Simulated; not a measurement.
# 3-layer 1T-SnSSe (AA) in a perpendicular field, part 3 of 3

What dipole does a perpendicular field induce in the 3-layer 1T-SnSSe (AA), and does the gap follow? A positive field points along +c.

Plane-wave DFT, PBE-D3(BJ), built-in PAW.

So far, gap along the path (eV): step 3 (single point, field 0, start network) 0.637; step 4 (field 0.1 V/Å) 0.524; step 5 (field -0.1 V/Å) 0.749; step 6 (field 0.2 V/Å) 0.411.

## Step 7: Atoms held, field 0.3 V/Å

Contents of input.yaml:

```yaml
crystal:
  lattice:
    - [3.751369044, 0.0, 0.0]
    - [-1.875684522, 3.2487808911, 0.0]
    - [0.0, 0.0, 32.9016746955]
  atoms:
    - { symbol: Se, position: [0.6666666667, 0.3333333333, 0.273542307] }
    - { symbol: Sn, position: [0.0, 0.0, 0.3227003661] }
    - { symbol: S, position: [0.3333333333, 0.6666666667, 0.3671019394] }
    - { symbol: Se, position: [0.6666666667, 0.3333333333, 0.4533154436] }
    - { symbol: Sn, position: [0.0, 0.0, 0.5023737182] }
    - { symbol: S, position: [0.3333333333, 0.6666666667, 0.5467511779] }
    - { symbol: Se, position: [0.6666666667, 0.3333333333, 0.6329480244] }
    - { symbol: Sn, position: [0.0, 0.0, 0.6820603885] }
    - { symbol: S, position: [0.3333333333, 0.6666666667, 0.726457693] }
kpoints:
  mp_grid: { grid: [12, 12, 1] }
  band_path:
    path: [[0, 0, 0], [0.5, 0, 0], [0.33333333, 0.33333333, 0], [0, 0, 0]]
    npoints: 16
hamiltonian:
  xc: pbe
  dispersion: d3bj
scf:
  occupations: { method: fermi_dirac, width: 0.02585 }
  convergence: { dr2_threshold: 1.0e-10 }
efield:
  axis: 3
  dipole_correction: true
  ramp_position: 0.9598
  ramp_width: 0.0758
  amplitude: 0.3
output:
  write_potential: true
  write_density: true
  volumetric_format: npy
```

The run is started by

```sh
$ dft run input.yaml --threads 4 --pin off --max-ram 8192MiB --backend cpu --events-out ev --progress --plain --runs-dir out
```

Numbers of over 12 decimals in the logs are rounded to 6 here.

What it wrote:

```text
[...]
Crystal: 9 atoms, lattice volume = 400.985 Å³
Basis set: ecut = 420 eV, 7909 PW (Γ)
Bands: 65, of which v1, the nominal top of the filled ones, is band 54 counted from 1 (53 counted from 0)
Symmetry: 6 space group operations
[...]
k-points: 19 of 144 (time reversal used)
[...]
k-point 0: bands = [... 50 lower, 1.1420, 1.1420, 1.5337, 1.5337, 2.4608, 3.1759, 3.7762, 4.1286, ... 7 higher]
  k-point 1: bands = [... 50 lower, 0.9108, 1.1323, 1.2069, 1.5314, 2.8765, 3.4283, 3.8810, 4.5532, ... 7 higher]
  k-point 2: bands = [... 50 lower, 0.7231, 1.0709, 1.1115, 1.4832, 3.1171, 3.5218, 3.9599, 4.8908, ... 7 higher]
  k-point 18: bands = [... 50 lower, 0.1702, 0.2892, 0.8020, 0.8824, 2.5837, 3.1565, 3.7599, 5.9643, ... 7 higher]
[key lines of the parts left out:]
SCF converged after 17 iterations
Free energy (F): -37191.874520 eV
Fermi energy:    1.698458 eV
Dipole field:    D = 0.121091 V/Å  (p = 0.268336 e·Å, saw-weighted, corrected)
```

Run time: 64 s. Hardware: 4 threads of Intel Xeon at 2.50GHz (Skylake/Cascade Lake), shared host; peak memory 1.3 GiB.

The dipole is 0.268 e·Å, 0.316 e·Å from its value without field, and the gap 0.303 eV.

## Step 8: Response, atoms held

This step: plane-wave DFT, PBE-D3(BJ), built-in PAW; response to a field along the normal, atoms held.

The dipoles give the slope, and the difference of two potentials shows where the field is screened.

This step gave:

* equivalent conductor thickness p/(ε₀AE): 15.60 Å
* distance between the outer atoms: 14.90 Å

Dipole of the cell against applied field:

| applied field (V/Å) | dipole of the cell (e·Å) |
| --- | --- |
| -0.100 | -0.153 |
| 0.000 | -0.0479 |
| 0.100 | 0.0572 |
| 0.200 | 0.163 |
| 0.300 | 0.268 |

Local field over the applied field, running mean. From the potentials at -0.1 and 0.1 V/Å; running mean over 2.8 Å. The local field over applied field by z:

```
z (Å)  local field over applied field
    5                           0.995
    6                           0.959
    7                           0.784
    8                           0.466
    9                           0.171
   10                          0.0552
   11                          0.0536
   12                           0.116
   13                           0.177
   14                           0.168
   15                          0.0903
   16                          0.0424
   17                          0.0540
   18                           0.120
   19                           0.180
   20                           0.163
   21                          0.0871
   22                          0.0471
   23                          0.0782
   24                           0.239
   25                           0.546
   26                           0.843
   27                           0.975
   28                           0.997
```

The induced electron density oscillates, so the rows of the table below give means over windows of 3.07 Å about each position, cut where the curve ends. Its maxima inside the range that stand out by 2 % of the span (Å: e/Å³ per V/Å): 8.0: 0.00353, 11.1: 8.2e-4, 14.0: 0.00140, 17.1: 7.5e-4, 19.9: 0.00140, 23.0: 8.3e-4. Its minima: 10.1: -9.8e-4, 12.9: -0.0014, 15.9: -9.1e-4, 18.7: -0.00140, 21.8: -0.00104, 24.9: -0.00353.

Electrons, planar mean, per unit field. Table of induced electron density by z; means over each step:

z (Å), induced electron density (e/Å³ per V/Å) and a bar from the least value:
```
     5.63    0.00026 #################
     8.70    0.00142 ##############################
    11.77   -0.00041 ##########
    14.84    0.00038 ###################
    17.91   -0.00039 ##########
    20.98    0.00036 ###################
    24.05   -0.00135 
    27.12   -0.00027 ############
```

The smaller of the gaps on the path and on the k-mesh, counted as 0 under 0.03 eV. Gap against applied field:

```csv
applied field (V/Å),gap (eV)
-0.100,0.749
0.000,0.637
0.100,0.524
0.200,0.411
0.300,0.303
```

By hand: between -0.1 and 0.1 V/Å the dipole changes by 0.2101 e·Å, a slope of 1.050 e·Å²/V. A perfect conductor of thickness t has p = ε₀AEt, so t = 180.95 × 1.050 / 12.187 = 15.60 Å (e/ε₀ = 180.95 V·Å, A in Å²).

The induced dipole is that of a conductor 15.60 Å thick.

## Step 9: Outcome

```
gap without field                          : 0.637 eV
ionisation energy, upper face              : 6.38 eV
electron affinity, upper face              : 5.74 eV
step between the vacuum levels             : 0.711 eV
equivalent conductor thickness, atoms held : 15.6 Å
```

In words: The induced dipole equals that of a perfect conductor 15.60 Å thick, while the outer atoms lie 14.90 Å apart; an out-of-plane ε follows only once a thickness t is chosen, by 1 − 1/ε = 15.60 Å / t. The two faces differ: the vacuum level above lies 0.71 eV higher than the one below. The gap goes from 0.64 eV to 0.30 eV at 0.3 V/Å. With the field reversed the gap is 0.75 eV at -0.1 V/Å. Semilocal functionals give gaps that are too small, and excitons are not included. Atoms moved by up to 1.3 Å in the relaxation, so the end structure is to be read from its coordinates and not from the name. Spin-orbit coupling is left out, which matters for the bands of elements this heavy.

[Logs are printed without paths, hosts, clocks, repeated set-up lines and the standing remarks that a program may print on its own settings, such as how far it seeks lower states.]

[Hosts, paths, dates, database ids (printed as entryN), source tags and the programs' standing remarks are cut or masked in the printed files.]

[Maps of the electrostatic potential energy from the program leave out the sawtooth potential of an applied field or a dipole correction, so their vacuum need not be flat; planar profiles and work functions include it.]
